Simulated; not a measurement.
# From PBE to G0W0: WSSe/WSSe (bilayer of trigonal-prismatic sheets), part 2 of 2

Aim: the quasiparticle gap of WSSe/WSSe (bilayer of trigonal-prismatic sheets), starting from PBE.

PBE, then G0W0 on it, plane waves, PAW. Known limits of the many-body steps: finite bands, screening cutoff and k mesh; no spin-orbit coupling in G0W0.

So far. Step 3 (Bands along the symmetry lines): Over mesh and path the gap is 1.024 eV, from k = Γ to k = (0.167, 0.167, 0.000). The least direct gap found is 1.718 eV, at k = (0.333, 0.333, 0.000). On the 9×9×1 mesh alone the same run gives 1.107 eV, so that mesh misses an edge of PBE: 1.107 − 1.024 = +0.083 eV. The program's warnings for this run: xc potential rough in thin density.

### Step 4. One-shot GW

G0W0 replaces the xc potential by a self-energy built once from the orbitals of the start. Levels are corrected in the window of bands that the input names, at points of the mesh.

This step: G0W0 on PBE, plane waves, PAW; PAW set soft_1.

File input.yaml:

```yaml
crystal:
  lattice:
    - [3.2206075182, 0.0, 0.0]
    - [-1.6103037591, 2.7891279264, 0.0]
    - [0.0, 0.0, 42.0]
  atoms:
    - { symbol: W, position: [0.3333333333, 0.6666666667, 0.4291374954] }
    - { symbol: S, position: [0.6666666667, 0.3333333333, 0.4657719506] }
    - { symbol: Se, position: [0.6666666667, 0.3333333333, 0.3882239616] }
    - { symbol: W, position: [0.6666666667, 0.3333333333, 0.5708793871] }
    - { symbol: S, position: [0.0, 0.0, 0.5342191129] }
    - { symbol: Se, position: [0.0, 0.0, 0.6117760384] }
  periodic: [true, true, false]
kpoints:
  mp_grid: { grid: [6, 6, 1] }
hamiltonian:
  xc: pbe
  pseudopotentials: { kind: paw, paw: { folder: soft_1 } }
scf:
  occupations: { method: fixed }
  convergence: { dr2_threshold: 1.0e-10 }
gw:
  n_empty_bands: 556
  ecut_chi: 75.0
  qp_bands: [v2, c2]
  qp_kpoints: band_edges
  screening: { model: contour_deformation }
```

Command:

```sh
dft run input.yaml --threads 4 --pin off --max-ram 17510MiB --backend cpu --events-out ev --progress --plain --runs-dir out
```

Numbers of over 12 decimals in the logs are rounded to 6 here.

What it wrote:

```text
[...]
Crystal: 6 atoms, lattice volume = 377.273 Å³
Basis set: ecut = 420 eV, 7485 PW (Γ)
Bands: 44, of which v1, the nominal top of the filled ones, is band 36 counted from 1 (35 counted from 0)
Symmetry: 6 space group operations
[...]
k-points: 7 of 36 (time reversal used)
[...]
SCF iter   1: F=—  HF=-33518.875920 eV  |F-HF|=—  |Δ(HF+E_count)|=         —  Δρ=2.21e-2  dr2=2.99e0  ethr=3.10e-3  ⟨swp⟩=6.9  Hψ=1496  notcnv=0  defer=36
[...]
SCF iter  16: F=-33518.154029 eV  HF=-33518.154029 eV  |F-HF|=1.67e-10  |Δ(HF+E_count)|=  4.37e-11  Δρ=1.11e-7  dr2=6.28e-11  ethr=1.00e-12  ⟨swp⟩=18.9  Hψ=2075  notcnv=0
SCF 1 converged in 16 iterations: F = -33518.154029 eV  dr2 = 6.28e-11
[...]
G₀W₀ screening: q 1/7
[... further progress lines ...]
SCF converged after 16 iterations
Free energy (F): -33518.154029 eV
[...]
Internal energy: -33518.154029 eV  (E = F + TS)
E sigma→0 (E₀):  -33518.154029 eV
Fermi energy:    -4.398274 eV
[...]
--- Band table (eV; the first three rows and the last of 7) ---
  k-point 0: bands = [... 32 lower, -6.2034, -6.2034, -5.4939, -4.3983, -2.1567, -2.1567, -2.0007, -2.0007, ... 4 higher]
  k-point 1: bands = [... 32 lower, -6.5502, -6.3700, -5.6010, -5.1423, -2.9109, -2.7054, -2.3543, -2.2666, ... 4 higher]
  k-point 2: bands = [... 32 lower, -6.3326, -6.2871, -6.2279, -6.0784, -2.8494, -2.5956, -2.5948, -2.4620, ... 4 higher]
  k-point 6: bands = [... 32 lower, -7.4865, -7.3252, -5.0767, -4.9797, -3.2626, -3.1771, -2.0621, -1.9858, ... 4 higher]
--- G₀W₀: contour deformation, 7 samples at zero and on the imaginary axis and 1 off it, 36 q-points, 556 empty bands' worth ---
  eigenvalues of the whole cell's RPA ε∞ on this k-mesh (on a slab, of 1 + 4πα/V) = 1.2510, 5.2383, 5.2383; static W/v taken at q = 0 is 0.349175
  gw.qp_kpoints: band_edges: 5 of 7 stored k-points solved, in 1 pass; an edge of the gap read off the rows below is read off those points alone
    valence top: of the k-points left out ik 3 came nearest to being solved in a further pass, in band 36 (counted from 1, as in the quasiparticle table): it holds the edge there only if its correction is more favourable than any solved in that band by at least 1.491 eV; those differ by 0.086 eV
    conduction bottom: of the k-points left out ik 2 came nearest to being solved in a further pass, in band 37 (counted from 1, as in the quasiparticle table): it holds the edge there only if its correction is more favourable than any solved in that band by at least 0.523 eV; those differ by 0.159 eV
    ik  band        ε_KS         Σx   Σc(E_QP)       V_xc       Z   E_QP_lin       E_QP  E_QP is
     0    35     -5.4939   -18.2251     0.9930   -17.0629  0.7357    -5.6639    -5.6631  root
     0    36     -4.3983   -19.1526     0.7461   -18.3350  0.7432    -4.4698    -4.4697  root
     0    37     -2.1567   -13.8583    -3.9175   -18.3355  0.7386    -1.5884    -1.5971  root
     0    38     -2.1567   -13.8583    -3.9175   -18.3355  0.7386    -1.5884    -1.5971  root
     1    35     -5.6010   -18.8038     1.1207   -17.5380  0.7343    -5.7465    -5.7461  root
     1    36     -5.1423   -19.0081     1.0768   -17.8213  0.7395    -5.2525    -5.2523  root
     1    37     -2.9109   -12.9826    -3.5797   -16.9883  0.7479    -2.4806    -2.4849  root
     1    38     -2.7054   -13.2466    -3.6669   -17.3871  0.7477    -2.2259    -2.2317  root
     4    35     -5.8011   -19.2821     1.3746   -17.7564  0.7341    -5.9527    -5.9522  root
     4    36     -5.7025   -19.3307     1.3775   -17.8031  0.7339    -5.8531    -5.8526  root
     4    37     -3.3723   -13.1060    -3.4576   -16.9644  0.7504    -2.9681    -2.9716  root
     4    38     -3.0738   -13.5550    -3.5973   -17.6110  0.7471    -2.6103    -2.6153  root
     5    35     -5.6030   -18.6068     1.0934   -17.3477  0.7395    -5.7693    -5.7687  root
     5    36     -5.4827   -18.7156     1.0951   -17.4630  0.7395    -5.6407    -5.6402  root
     5    37     -2.7857   -14.5711    -3.7902   -18.8230  0.7383    -2.3185    -2.3240  root
     5    38     -2.5910   -14.7345    -3.8418   -19.0592  0.7358    -2.1013    -2.1081  root
     6    35     -5.0767   -18.6268     0.6012   -17.9090  0.7423    -5.1935    -5.1933  root
     6    36     -4.9797   -18.6628     0.5994   -17.9510  0.7423    -5.0922    -5.0920  root
     6    37     -3.2626   -15.6392    -3.6472   -19.7970  0.7395    -2.7461    -2.7521  root
     6    38     -3.1771   -15.6251    -3.6429   -19.7790  0.7396    -2.6602    -2.6662  root
```

The job ended after 11 min (4 threads of Arm Neoverse V1, shared host; peak memory 7 GiB; 43 min of CPU time).

Numbers from this step:

- bands summed: 592
- plane waves in the screening matrix: 539
- q-points in the mesh: 36
- G0W0 gap over the corrected points: 1.498 eV
- k of the valence top: 0, 0, 0
- k of the conduction bottom: 0.1667, 0.1667, 0
- starting gap on the mesh: 1.026 eV
- Z at the valence top: 0.7432
- Z at the conduction bottom: 0.7504
- least direct G0W0 gap over the corrected points: 2.340 eV

Over 5 of 7 irreducible mesh points the G0W0 gap is 1.498 eV, from k = Γ to k = (0.167, 0.167, 0.000). The PBE gap of this run on the mesh is 1.026 eV. The two states that bound the G0W0 gap lie that far apart at the start, so the correction of the gap is 1.498 − 1.026 = +0.472 eV. The start of this run differs from the step before in mesh (9×9×1 and 6×6×1).

Labels follow the order of the start: v1 is the top filled band, c1 the lowest empty one; levels that stay degenerate share a row, the window can cut a multiplet, doubted levels are not marked in this list, bands outside the window were not corrected, and the list may be a part of the corrected levels. The levels before and after the correction (eV, zero at the valence-band top of each column):

```csv
,conduction bottom,valence top
Kohn-Sham,1.03,0.00
G0W0,1.50,0.00
```

```csv
,level,occupation,energy (eV)
Kohn-Sham,Γ v2,2,-1.096
Kohn-Sham,Γ v1,2,0.000
Kohn-Sham,Γ c1-c2,0,2.242
Kohn-Sham,(0.167 0.167 0) v2,2,-1.403
Kohn-Sham,(0.167 0.167 0) v1,2,-1.304
Kohn-Sham,(0.167 0.167 0) c1,0,1.026
Kohn-Sham,(0.167 0.167 0) c2,0,1.324
G0W0,Γ v2,2,-1.193
G0W0,Γ v1,2,0.000
G0W0,Γ c1-c2,0,2.873
G0W0,(0.167 0.167 0) v2,2,-1.482
G0W0,(0.167 0.167 0) v1,2,-1.383
G0W0,(0.167 0.167 0) c1,0,1.498
G0W0,(0.167 0.167 0) c2,0,1.854
```

The parts of the quasiparticle energy for the two states that bound the G0W0 gap, in eV on the run's own scale (QP = start + Σx + Σc − Vxc, with Σc at the quasiparticle energy):

```csv
edge,k,band,start,Σx,Σc,Vxc,Z,QP
valence top,Γ,36,−4.398,−19.153,0.746,−18.335,0.743,−4.470
conduction bottom,"(0.167, 0.167, 0.000)",37,−3.372,−13.106,−3.458,−16.964,0.750,−2.972
```

### Step 5. Spin-orbit coupling

This run has two-component orbitals with spin-orbit coupling.

This step: DFT, PBE with spin-orbit coupling, plane waves, PAW; PAW set soft_1.

input.yaml: that of step 4 with these lines changed.

```diff
@@ -14,14 +14,22 @@
 kpoints:
-  mp_grid: { grid: [6, 6, 1] }
+  mp_grid: { grid: [9, 9, 1] }
+  band_path:
+    path:
+      - [0.0, 0.0, 0.0]
+      - [0.5, 0.0, 0.0]
+      - [0.3333333333, 0.3333333333, 0.0]
+      - [0.1666666667, 0.1666666667, 0.0]
+    npoints: 1
 hamiltonian:
   xc: pbe
-  pseudopotentials: { kind: paw, paw: { folder: soft_1 } }
+  pseudopotentials: { kind: paw_fr, paw: { folder: soft_1 } }
 scf:
-  occupations: { method: fixed }
-  convergence: { dr2_threshold: 1.0e-10 }
-gw:
-  n_empty_bands: 556
-  ecut_chi: 75.0
-  qp_bands: [v2, c2]
-  qp_kpoints: band_edges
-  screening: { model: contour_deformation }
+  occupations: { method: fermi_dirac, width: 0.02 }
+  n_extra_bands: 12
+magnetization:
+  noncollinear: true
+  spin_orbit: true
+output:
+  eigenvalues: true
+  forces: true
+  stress: true
```

What it wrote:

```text
[...]
non-collinear run that drives no moment, with spin-orbit: no starting moment large enough to seed its density (crystal.atoms[].spin), no starting occupations that ask for one, no magnetisation constraint and no magnetic field, so the semilocal B_xc is pinned to zero
Crystal: 6 atoms, lattice volume = 377.273 Å³
Basis set: ecut = 420 eV, 7485 PW (Γ), exchange–correlation on 48×48×576 points (8 copies of the dense FFT grid, shifted against one another)
Bands: 84, of which v1, the nominal top of the filled ones, is band 72 counted from 1 (71 counted from 0)
Symmetry: 6 space group operations + 6 with time reversal
[...]
k-points: 12 of 81 (time reversal used)
Projection manifold: j_resolved (fully-relativistic pseudo-atomic orbitals)
[...]
SCF iter   1: F=—  HF=-33568.502960 eV  |F-HF|=—  |Δ(HF+E_count)|=         —  Δρ=2.27e-2  dr2=3.09e0  dr2_m=0.00e0 (ungated)  ethr=3.10e-3  |M|=0.00e0 ∫|m|=0.00e0 μB  |m|>n=0.0e0 m-floor=0.0e0 τ_xc=0.0e0  β_m=0.30  ⟨swp⟩=11.9  Hψ=6639  notcnv=0
[...]
spin=Noncollinear: Resta preconditioning applied to the charge; magnetization (m_x, m_y, m_z) channels mix plain (no charge-response kernel on spin).
SCF iter   2: F=—  HF=-33567.981134 eV  |F-HF|=—  |Δ(HF+E_count)|=   5.22e-1  Δρ=1.47e-2  dr2=9.91e-1  dr2_m=0.00e0 (ungated)  ethr=3.10e-3  |M|=0.00e0 ∫|m|=0.00e0 μB  |m|>n=0.0e0 m-floor=0.0e0 τ_xc=0.0e0  β_m=0.44  ⟨swp⟩=3.7  Hψ=1652  notcnv=0  defer=72
[...]
SCF iter  13: F=-33567.730118 eV  HF=-33567.730118 eV  |F-HF|=1.71e-8  |Δ(HF+E_count)|=   2.03e-9  Δρ=9.57e-7  dr2=2.21e-8  dr2_m=0.00e0 (ungated)  ethr=1.39e-10  |M|=0.00e0 ∫|m|=0.00e0 μB  |m|>n=0.0e0 m-floor=0.0e0 τ_xc=0.0e0  ⟨swp⟩=20.1  Hψ=6315  notcnv=0
SCF 1 converged in 13 iterations: F = -33567.730118 eV  dr2 = 2.21e-8
[...]
SCF converged after 13 iterations
Magnetization: |M| = 0.0000 μB,  M = (+0.0000, +0.0000, +0.0000) μB
Absolute magnetization: 0.0000 μB (∫|m|)
  site 0: m = (+0.0000, +0.0000, +0.0000) μB, |m| = 0.0000 μB  (R = 1.00 Å)
  site 1: m = (+0.0000, +0.0000, +0.0000) μB, |m| = 0.0000 μB  (R = 1.00 Å)
  site 2: m = (+0.0000, +0.0000, +0.0000) μB, |m| = 0.0000 μB  (R = 1.04 Å)
  site 3: m = (+0.0000, +0.0000, +0.0000) μB, |m| = 0.0000 μB  (R = 1.00 Å)
  site 4: m = (+0.0000, +0.0000, +0.0000) μB, |m| = 0.0000 μB  (R = 1.00 Å)
  site 5: m = (+0.0000, +0.0000, +0.0000) μB, |m| = 0.0000 μB  (R = 1.04 Å)
Free energy (F): -33567.730118 eV
[...]
Internal energy: -33567.730118 eV  (E = F + TS)
E sigma→0 (E₀):  -33567.730118 eV
Fermi energy:    -3.895059 eV
[...]
--- Forces (eV/Å), atoms counted from 1 ---
  atom   1  W      0.00000000     0.00000000    -0.07527080
  atom   2  S      0.00000000    -0.00000000    -0.01998641
  atom   3  Se    -0.00000000    -0.00000000    -0.13707418
  atom   4  W      0.00000000     0.00000000     0.07425821
  atom   5  S      0.00000000    -0.00000000     0.02083366
  atom   6  Se    -0.00000000    -0.00000000     0.13723750
  max |Σ_I F_I| component: 2.02e-6 eV/Å
--- 2D stress c σ (N/m, compression-positive) ---
        4.258135      -0.000000       0.000000
        0.000000       4.258135       0.000000
        0.000000       0.000000       0.000000
  P = ½ c Tr σ = 4.2581 N/m
--- Band table (eV; the first three rows and the last of 12) ---
  k-point 0: bands = [... 68 lower, -5.4196, -5.4196, -4.3735, -4.3735, -2.2136, -2.2136, -2.1492, -2.1492, ... 8 higher]
  k-point 1: bands = [... 68 lower, -5.4628, -5.4547, -4.7285, -4.7209, -2.5567, -2.5270, -2.4375, -2.4087, ... 8 higher]
  k-point 2: bands = [... 68 lower, -5.7980, -5.7713, -5.5606, -5.5279, -3.1616, -3.1131, -2.8215, -2.7780, ... 8 higher]
  k-point 11: bands = [... 68 lower, -5.2804, -5.1822, -4.8476, -4.7498, -3.3028, -3.2649, -3.2135, -3.1772, ... 8 higher]
```

It took 67 s on 4 threads; peak memory 2.6 GiB.

Numbers from this step:

```
gap                             : 0.9111 eV
valence top at                  : Γ
conduction bottom at            : k = (0.167, 0.167, 0.000)
least direct gap                : 1.447 eV
cell height                     : 42 Å
thickness between outer atoms   : 9.389 Å
ionisation potential (top face) : 4.328 eV
electron affinity (top face)    : 3.417 eV
```

Over mesh and listed points the gap is 0.911 eV, from k = Γ to k = (0.167, 0.167, 0.000). The least direct gap found is 1.447 eV, at k = (0.333, 0.333, 0.000). On the 9×9×1 mesh alone the same run gives 0.993 eV, so that mesh misses an edge of PBE+SOC: 0.993 − 0.911 = +0.082 eV. PBE+SOC against PBE: 0.911 − 1.024 = −0.113 eV, with the same mesh, set of files (read in its fully relativistic form for the spin-orbit run) and cutoff, and both edges at the same k points. The spin-orbit run sees mesh and listed points alone, so its gap is an upper bound: the coupling can move an edge off these points, the more so as this crystal has no centre of inversion, and the change over the zone, its sign included where it is small, is not known.

### Step 6. The runs together

Each gap is the least one over the points named; times are wall times on shared hosts, not benchmarks. A G0W0 time includes the run's own self-consistent start. Runs with listed points see these and the mesh alone, so an edge that moves elsewhere is missed. Rows marked * are further runs, not shown as steps, whose inputs differ from the G0W0 step on the same start in the columns given; solver thresholds can differ too.

```csv
level,mesh,"files, cutoff","bands summed, screening",points,gap (eV),valence top,conduction bottom,least direct gap (eV),time
PBE,9×9×1,"soft_1 PAW, 420 eV",-,mesh and path,1.024,Γ,"(0.167, 0.167, 0.000)",1.718,15 s
PBE+SOC,9×9×1,"soft_1 PAW, 420 eV",-,mesh and listed points,0.911,Γ,"(0.167, 0.167, 0.000)",1.447,67 s
G0W0@PBE*,6×6×1,"soft_1 PAW, 420 eV","260, 41 eV",5 of 7 irreducible mesh points,1.435,Γ,"(0.167, 0.167, 0.000)",2.366,1.9 min
G0W0@PBE,6×6×1,"soft_1 PAW, 420 eV","592, 75 eV",5 of 7 irreducible mesh points,1.498,Γ,"(0.167, 0.167, 0.000)",2.340,11 min
```

### Step 7. What came out

```
PBE gap over mesh and path                       : 1.024 eV, from k = Γ to k = (0.167, 0.167, 0.000)
G0W0@PBE gap over 5 of 7 irreducible mesh points : 1.498 eV, from k = Γ to k = (0.167, 0.167, 0.000)
PBE+SOC gap over mesh and listed points          : 0.911 eV
GW settings                                      : 6×6×1 mesh, 556 empty bands, screening to 75 eV, PAW set soft_1 files
known limits                                     : finite bands, screening cutoff and k mesh; no spin-orbit coupling in G0W0
```

**Reading.** Over 5 of 7 irreducible mesh points the G0W0 gap is 1.498 eV, from k = Γ to k = (0.167, 0.167, 0.000). The PBE gap of this run on the mesh is 1.026 eV. The two states that bound the G0W0 gap lie that far apart at the start, so the correction of the gap is 1.498 − 1.026 = +0.472 eV. The valence state moves by −4.470 − (−4.398) = −0.072 eV and the conduction state by −2.972 − (−3.372) = +0.400 eV, on the run's own scale; with 260 bands the edge states move by +0.270 and +0.679 eV, so the split between the edges depends on the bands and cutoff. Both edges that PBE shows over mesh and path lie at k points where levels were corrected. Levels at other points were not corrected, so a lower G0W0 gap elsewhere in the zone is not ruled out. From 260 bands and 41 eV to 592 bands and 75 eV the gap moves by 1.498 − 1.435 = +0.063 eV; bands and screening cutoff rise together, so their parts are not told apart. Two runs can't test a law of convergence, so the limit is not known. PBE+SOC against PBE: 0.911 − 1.024 = −0.113 eV, with the same mesh, set of files (read in its fully relativistic form for the spin-orbit run) and cutoff, and both edges at the same k points. The spin-orbit run sees mesh and listed points alone, so its gap is an upper bound: the coupling can move an edge off these points, the more so as this crystal has no centre of inversion, and the change over the zone, its sign included where it is small, is not known. What spin-orbit coupling does to the G0W0 levels was not computed, so no sum with the G0W0 gap is formed. The G0W0 runs are scalar-relativistic. No pair of G0W0 runs that differ in the mesh alone is shown (6×6×1 is a supercell whose nearest images lie 19 Å apart), so the error from the mesh is not known here. G0W0 is shown with one set of atomic data (soft_1 PAW), so the error from the files is not known here.

[Paths, hosts, dates, memory and timing lines, banners, echoed tables and standing remarks are left out of the program output.]

[Logs are printed without paths, hosts, clocks, repeated set-up lines and the standing remarks that a program may print on its own settings, such as how far it seeks lower states.]

[Runs of the session that timed out or met a known fault of the program may be left out.]

[Cells called generated may have been cut or substituted from an entry of the Crystallography Open Database or the Materials Project.]

[Hosts, paths, dates, database ids (printed as entryN), source tags and the programs' standing remarks are cut or masked in the printed files.]
